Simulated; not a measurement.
# Hf(0001) / 4.25 Å vacuum / Hf(0001): current against voltage, part 2 of 2

Wanted: I(V), the biased transmission and the potential profile of Hf(0001) / 4.25 Å vacuum / Hf(0001).

unnamed code; plane-wave DFT, PBE, PAW files; density and current solved under bias between two reservoirs (Landauer), atoms on ideal sites; PAW set soft_1 (the session's first sound run).

So far. Step 2 (The bias sweep): The biased cycles converged, and the potential of a lead differs from one period to the next by at most 259 meV, more than the few hundredths of an eV wanted.

## Step 3: Differences of the sweep

This step: plane-wave DFT, PBE, PAW files; density and current solved under bias between two reservoirs (Landauer), differences of the sweep; PAW set soft_1.

The dI/dV by differences by bias:

```
bias (V)  dI/dV by differences (G0 a cell)
   0.150                             0.110
   0.450                           -1.3e-4
   0.800                             0.104
   1.250                             0.198
   1.750                             0.165
```

## Step 4: The same junction, with changed settings: output.current_voltage.bias = [0.4, 1.2, -1.5]

The run is repeated with changed settings as a check of sensitivity.

This step: plane-wave DFT, PBE, PAW files; density and current solved under bias between two reservoirs (Landauer), atoms on ideal sites; changed: output.current_voltage.bias = [0.4, 1.2, -1.5]; PAW set soft_1.

input.yaml

```yaml
crystal:
  lattice:
    - [3.1967, 0.0, 0.0]
    - [-1.59835, 2.7684234083, 0.0]
    - [0.0, 0.0, 63.7702]
  atoms:
    - { symbol: Hf, position: [0.3333333333, 0.6666666667, 0.1097691398] }
    - { symbol: Hf, position: [0.6666666667, 0.3333333333, 0.1494255938] }
    - { symbol: Hf, position: [0.3333333333, 0.6666666667, 0.1890820477] }
    - { symbol: Hf, position: [0.6666666667, 0.3333333333, 0.2287385017] }
    - { symbol: Hf, position: [0.3333333333, 0.6666666667, 0.2683949556] }
    - { symbol: Hf, position: [0.6666666667, 0.3333333333, 0.3080514096] }
    - { symbol: Hf, position: [0.3333333333, 0.6666666667, 0.3477078635] }
    - { symbol: Hf, position: [0.6666666667, 0.3333333333, 0.3873643175] }
    - { symbol: Hf, position: [0.3333333333, 0.6666666667, 0.4270207715] }
    - { symbol: Hf, position: [0.6666666667, 0.3333333333, 0.4666772254] }
    - { symbol: Hf, position: [0.6666666667, 0.3333333333, 0.5333227746] }
    - { symbol: Hf, position: [0.3333333333, 0.6666666667, 0.5729792285] }
    - { symbol: Hf, position: [0.6666666667, 0.3333333333, 0.6126356825] }
    - { symbol: Hf, position: [0.3333333333, 0.6666666667, 0.6522921365] }
    - { symbol: Hf, position: [0.6666666667, 0.3333333333, 0.6919485904] }
    - { symbol: Hf, position: [0.3333333333, 0.6666666667, 0.7316050444] }
    - { symbol: Hf, position: [0.6666666667, 0.3333333333, 0.7712614983] }
    - { symbol: Hf, position: [0.3333333333, 0.6666666667, 0.8109179523] }
    - { symbol: Hf, position: [0.6666666667, 0.3333333333, 0.8505744062] }
    - { symbol: Hf, position: [0.3333333333, 0.6666666667, 0.8902308602] }
kpoints:
  mp_grid: { grid: [7, 7, 1] }
hamiltonian:
  xc: pbe
  pseudopotentials: { kind: paw, paw: { folder: soft_1 } }
scf:
  occupations: { method: fermi_dirac, width: 0.1 }
  max_iter: 80
output:
  current_voltage:
    leads: [[4, 6], [14, 16]]
    bias: [0.4, 1.2, -1.5]
    kmesh: [16, 16]
    de: 0.036
    electrode_ends: [9, 10]
  write_potential: true
  write_density: true
  volumetric_format: npy
```

Run with:

```console
$ dft run input.yaml --threads 4 --pin off --max-ram 15360MiB --backend cpu --events-out ev --progress --plain --runs-dir out
```

Numbers of over 12 decimals in the logs are rounded to 6 here.

Log:

```text
[...]
Crystal: 20 atoms, lattice volume = 564.355 Å³
Basis set: ecut = 420 eV, 11169 PW (Γ)
Bands: 312, of which v1, the nominal top of the filled ones, is band 260 counted from 1 (259 counted from 0)
Symmetry: 12 space group operations
[...]
k-points: 8 of 49 (time reversal used)
[...]
SCF iter   1: F=—  HF=-314446.827831 eV  |F-HF|=—  |Δ(HF+E_count)|=         —  Δρ=3.81e-2  dr2=2.24e2  ethr=3.10e-3  ⟨swp⟩=6.6  Hψ=7876  notcnv=0  defer=45
[...]
SCF iter  13: F=-314440.993951 eV  HF=-314440.993951 eV  |F-HF|=3.09e-8  |Δ(HF+E_count)|=   7.78e-8  Δρ=1.61e-6  dr2=4.27e-8  ethr=1.92e-11  ⟨swp⟩=18.8  Hψ=13215  notcnv=0
SCF 1 converged in 13 iterations: F = -314440.993951 eV  dr2 = 4.27e-8
[...]
bias +0 V, iteration  1: dr2 1.81e-1 eV, mean Fermi level 13.5603 eV
bias +0 V, iteration  2: dr2 5.67e-3 eV, mean Fermi level 13.5601 eV
bias +0 V, iteration  3: dr2 1.24e-3 eV, mean Fermi level 13.5602 eV
bias +0 V, iteration  4: dr2 8.09e-5 eV, mean Fermi level 13.5612 eV
bias +0 V, iteration  5: dr2 8.70e-6 eV, mean Fermi level 13.5612 eV
bias +0 V, iteration  6: dr2 1.36e-6 eV, mean Fermi level 13.5613 eV
bias +0 V, iteration  7: dr2 2.44e-7 eV, mean Fermi level 13.5614 eV
bias +0 V, iteration  8: dr2 3.43e-8 eV, mean Fermi level 13.5615 eV
bias +0.4 V, iteration  1: dr2 2.12e2 eV, mean Fermi level 13.5397 eV
bias +0.4 V, iteration  2: dr2 1.69e1 eV, mean Fermi level 13.5595 eV
bias +0.4 V, iteration  3: dr2 1.66e0 eV, mean Fermi level 13.5641 eV
bias +0.4 V, iteration  4: dr2 1.56e-2 eV, mean Fermi level 13.5639 eV
bias +0.4 V, iteration  5: dr2 3.17e-4 eV, mean Fermi level 13.5639 eV
bias +0.4 V, iteration  6: dr2 1.32e-4 eV, mean Fermi level 13.5638 eV
bias +0.4 V, iteration  7: dr2 7.22e-6 eV, mean Fermi level 13.5639 eV
bias +0.4 V, iteration  8: dr2 3.95e-6 eV, mean Fermi level 13.5639 eV
bias +0.4 V, iteration  9: dr2 7.81e-7 eV, mean Fermi level 13.5639 eV
bias +0.4 V, iteration 10: dr2 7.93e-8 eV, mean Fermi level 13.5639 eV
bias +1.2 V, iteration  1: dr2 2.38e2 eV, mean Fermi level 13.5289 eV
bias +1.2 V, iteration  2: dr2 2.76e1 eV, mean Fermi level 13.5559 eV
bias +1.2 V, iteration  3: dr2 8.48e0 eV, mean Fermi level 13.5571 eV
bias +1.2 V, iteration  4: dr2 5.54e-1 eV, mean Fermi level 13.5580 eV
bias +1.2 V, iteration  5: dr2 9.61e-2 eV, mean Fermi level 13.5593 eV
bias +1.2 V, iteration  6: dr2 8.88e-3 eV, mean Fermi level 13.5583 eV
bias +1.2 V, iteration  7: dr2 1.06e-3 eV, mean Fermi level 13.5583 eV
bias +1.2 V, iteration  8: dr2 2.71e-4 eV, mean Fermi level 13.5581 eV
bias +1.2 V, iteration  9: dr2 1.02e-4 eV, mean Fermi level 13.5581 eV
bias +1.2 V, iteration 10: dr2 1.07e-5 eV, mean Fermi level 13.5581 eV
bias +1.2 V, iteration 11: dr2 2.73e-6 eV, mean Fermi level 13.5581 eV
bias +1.2 V, iteration 12: dr2 3.20e-7 eV, mean Fermi level 13.5581 eV
bias +1.2 V, iteration 13: dr2 7.82e-8 eV, mean Fermi level 13.5581 eV
bias -1.5 V, iteration  1: dr2 1.14e1 eV, mean Fermi level 13.5256 eV
bias -1.5 V, iteration  2: dr2 1.36e0 eV, mean Fermi level 13.5425 eV
bias -1.5 V, iteration  3: dr2 1.31e0 eV, mean Fermi level 13.5437 eV
bias -1.5 V, iteration  4: dr2 8.84e-2 eV, mean Fermi level 13.5460 eV
bias -1.5 V, iteration  5: dr2 4.01e-2 eV, mean Fermi level 13.5457 eV
bias -1.5 V, iteration  6: dr2 5.25e-3 eV, mean Fermi level 13.5462 eV
bias -1.5 V, iteration  7: dr2 2.66e-3 eV, mean Fermi level 13.5458 eV
bias -1.5 V, iteration  8: dr2 7.39e-5 eV, mean Fermi level 13.5458 eV
bias -1.5 V, iteration  9: dr2 2.20e-5 eV, mean Fermi level 13.5458 eV
bias -1.5 V, iteration 10: dr2 2.84e-6 eV, mean Fermi level 13.5458 eV
bias -1.5 V, iteration 11: dr2 1.04e-6 eV, mean Fermi level 13.5458 eV
bias -1.5 V, iteration 12: dr2 2.24e-7 eV, mean Fermi level 13.5458 eV
bias -1.5 V, iteration 13: dr2 2.51e-8 eV, mean Fermi level 13.5458 eV
transmission: 102 of 1020 steps passed
transmission: 204 of 1020 steps passed
[...]
transmission: 1020 of 1020 steps passed
[...]
SCF converged after 13 iterations
Free energy (F): -314440.993951 eV
[...]
Internal energy: -314440.289313 eV  (E = F + TS)
E sigma→0 (E₀):  -314440.641632 eV
Entropy (-TS):   -0.704638 eV (-35.232 meV/atom)
Fermi energy:    13.567133 eV
[...]
--- Band table (eV; the first three rows and the last of 8) ---
  k-point 0: bands = [... 256 lower, 14.5023, 14.5417, 14.5417, 14.5423, 14.5423, 14.5511, 14.5511, 14.5513, ... 48 higher]
  k-point 1: bands = [... 256 lower, 13.8233, 13.8929, 13.9335, 14.0029, 14.0075, 14.1178, 14.1225, 14.2646, ... 48 higher]
  k-point 2: bands = [... 256 lower, 13.0484, 13.0655, 13.2324, 13.4690, 13.4693, 13.7277, 13.9075, 13.9678, ... 48 higher]
  k-point 7: bands = [... 256 lower, 12.7400, 12.7824, 13.1792, 13.2211, 13.2270, 13.3038, 13.3375, 13.4261, ... 48 higher]
--- Current–voltage curve ---
[...]
electrodes : end at 29.76 and 34.01 Å
  density    : 383 bands, filled at a thermal energy of 1.000e-1 eV; current at 300 K
[...]
-1.5    -1.3548e-5          -1.1299e-5           -1.3564e-5       2.8138e-7     -1.162           3.47e-3          235.5   13
  At 0 V the conductance is 1.2439e-5 S, 1.4056e14 S/m².
```

It took 28 min on 4 threads of Arm Neoverse V1, shared host; peak memory 4.7 GiB.

Numbers from this step:

```
conductance at 0 V per cell               : 0.1605 G₀
current at 0.4 V                          : 2.74e-6 A
voltage drop at 0.4 V                     : 0.3223 V
current at 1.2 V                          : 8.72e-6 A
voltage drop at 1.2 V                     : 0.9507 V
current at -1.5 V                         : -1.35e-5 A
voltage drop at -1.5 V                    : -1.162 V
I/V at the lowest positive bias, per cell : 0.08827 G₀
```

Cell area 8.850 Å². The current through one cell, I by bias:

```
bias (V)  current through one cell, I (μA)
   -1.50                             -13.5
    0.00                                 0
    0.40                              2.74
    1.20                              8.72
```

Curves for up to five of the biases; the window between the two Fermi levels is ±V/2. The transmission per spin, zone mean by energy, zero at the mean Fermi level; read off at these points:

```
energy (eV)    0 V    0.4 V   1.2 V   -1.5 V
     -1.044      -        -       -  0.00632
     -0.972      -        -       -        0
     -0.864      -        -       0   0.0333
     -0.792      -        -  0.0283   0.0551
     -0.720      -        -  0.0564   0.0404
     -0.612      -        -  0.0568   0.0838
     -0.540      -        -  0.0913   0.0911
     -0.468      -   0.0376  0.0993    0.106
     -0.360      -   0.0235   0.109    0.124
     -0.288  0.127   0.0238   0.119    0.189
     -0.216  0.174  0.00857   0.138    0.201
     -0.108  0.161   0.0776   0.118    0.280
     -0.072  0.180   0.0725   0.134    0.232
     -0.036  0.166   0.0775   0.188    0.209
      0.000  0.162   0.0887   0.172    0.223
      0.036  0.159   0.0830  0.0715    0.202
      0.108  0.140    0.120  0.0880    0.190
      0.216  0.201    0.104  0.0884    0.104
      0.288  0.274   0.0937  0.0625    0.107
      0.360      -   0.0912  0.0303   0.0888
      0.468      -    0.224  0.0667   0.0306
      0.540      -        -  0.0341   0.0406
      0.612      -        -  0.0278   0.0449
      0.720      -        -  0.0122   0.0417
      0.792      -        -  0.0603   0.0656
      0.864      -        -  0.0778   0.0478
      0.972      -        -       -   0.0807
      1.044      -        -       -    0.109
```

Open channels of the leads at 0 V, zone mean against energy, zero at the Fermi level:

```
energy (eV)  channels left  channels right
     -0.288          0.539           0.539
     -0.252          0.492           0.492
     -0.216          0.633           0.633
     -0.180          0.492           0.492
     -0.144          0.562           0.562
     -0.108          0.656           0.656
     -0.072          0.656           0.656
     -0.036          0.656           0.656
      0.000          0.711           0.711
      0.036          0.711           0.711
      0.072          0.711           0.711
      0.108          0.734           0.734
      0.144          0.734           0.734
      0.180          0.824           0.824
      0.216          0.828           0.828
      0.252          0.898           0.898
      0.288           1.04            1.04
```

The Hartree potential energy less that at 0 V, planar mean by z:

```
z (Å)  0.4 V (eV)  1.2 V (eV)  -1.5 V (eV)
    0    -0.00148    -0.00464      -0.0137
    2      0.0867       0.257       -0.339
    4       0.172       0.509       -0.653
    6       0.207       0.610       -0.781
    8       0.203       0.599       -0.768
   10       0.202       0.596       -0.764
   12       0.202       0.593       -0.758
   14       0.200       0.588       -0.742
   16       0.197       0.576       -0.727
   18       0.191       0.565       -0.677
   20       0.180       0.513       -0.617
   22       0.168       0.478       -0.573
   24       0.158       0.480       -0.523
   26       0.150       0.465       -0.515
   28       0.103       0.311       -0.355
   30      0.0395       0.196       -0.149
   32     -0.0820      -0.200       -0.250
   34     -0.0619      -0.196        0.384
   36      -0.105      -0.309        0.383
   38      -0.141      -0.444        0.570
   40      -0.144      -0.429        0.605
   42      -0.153      -0.462        0.581
   44      -0.164      -0.499        0.615
   46      -0.181      -0.545        0.693
   48      -0.191      -0.583        0.708
   50      -0.194      -0.592        0.726
   52      -0.197      -0.599        0.730
   54      -0.198      -0.602        0.733
   56      -0.198      -0.605        0.737
   58      -0.204      -0.620        0.756
   60      -0.164      -0.490        0.592
   62     -0.0792      -0.236        0.275
```

The currents are -1.35e-5 A at -1.5 V, 2.74e-6 A at 0.4 V and 8.72e-6 A at 1.2 V.

## Step 5: Results

| Quantity | Value |
| --- | --- |
| conductance at 0 V | 1.4e14 S/m² |
| current density at 0.3 V | 2.89e13 A/m² |
| current density at 0.6 V | 2.89e13 A/m² |
| current density at 1 V | 6.52e13 A/m² |
| current density at 1.5 V | 1.52e14 A/m² |
| current density at 2 V | 2.24e14 A/m² |
| voltage drop at 2 V | 1.57 V |

In words: The junction passes 2.2e14 A/m² at 2 V and has a conductance of 1.4e14 S/m² at 0 V. With 0.16 G0 per surface cell the junction lies between tunnelling and contact. 78.3 % of the bias falls between the cuts in the two leads at 2 V, the rest at the reservoirs. I/V changes by a factor of 1.2 from 0.3 to 2 V: the curve is uneven. I/V reads 1, 0.50, 0.68, 1.0 and 1.2 of its value at 0.3 V along the sweep, and the conductance at 0 V is 1.5 of it. The conductance at 0 V is 1.5 times I/V at 0.3 V: the 0 V transmission averaged over ±0.15 eV is 0.15; the step from there to 0.11 is the change of the transmission under bias. At such a bias the atoms are still frozen at their places and the functional is that of the ground state; both are approximations. The leads' potential fails to repeat by up to 259 meV, more than the few hundredths of an eV wanted. On every other k-point the current differs by up to 47 % (at 0.6 V), so the mesh isn't converged. Spin-orbit coupling is left out, which matters for Hf.

[Logs are printed without paths, hosts, clocks, repeated set-up lines and the standing remarks that a program may print on its own settings, such as how far it seeks lower states.]

[Hosts, paths, dates, database ids (printed as entryN), source tags and the programs' standing remarks are cut or masked in the printed files.]
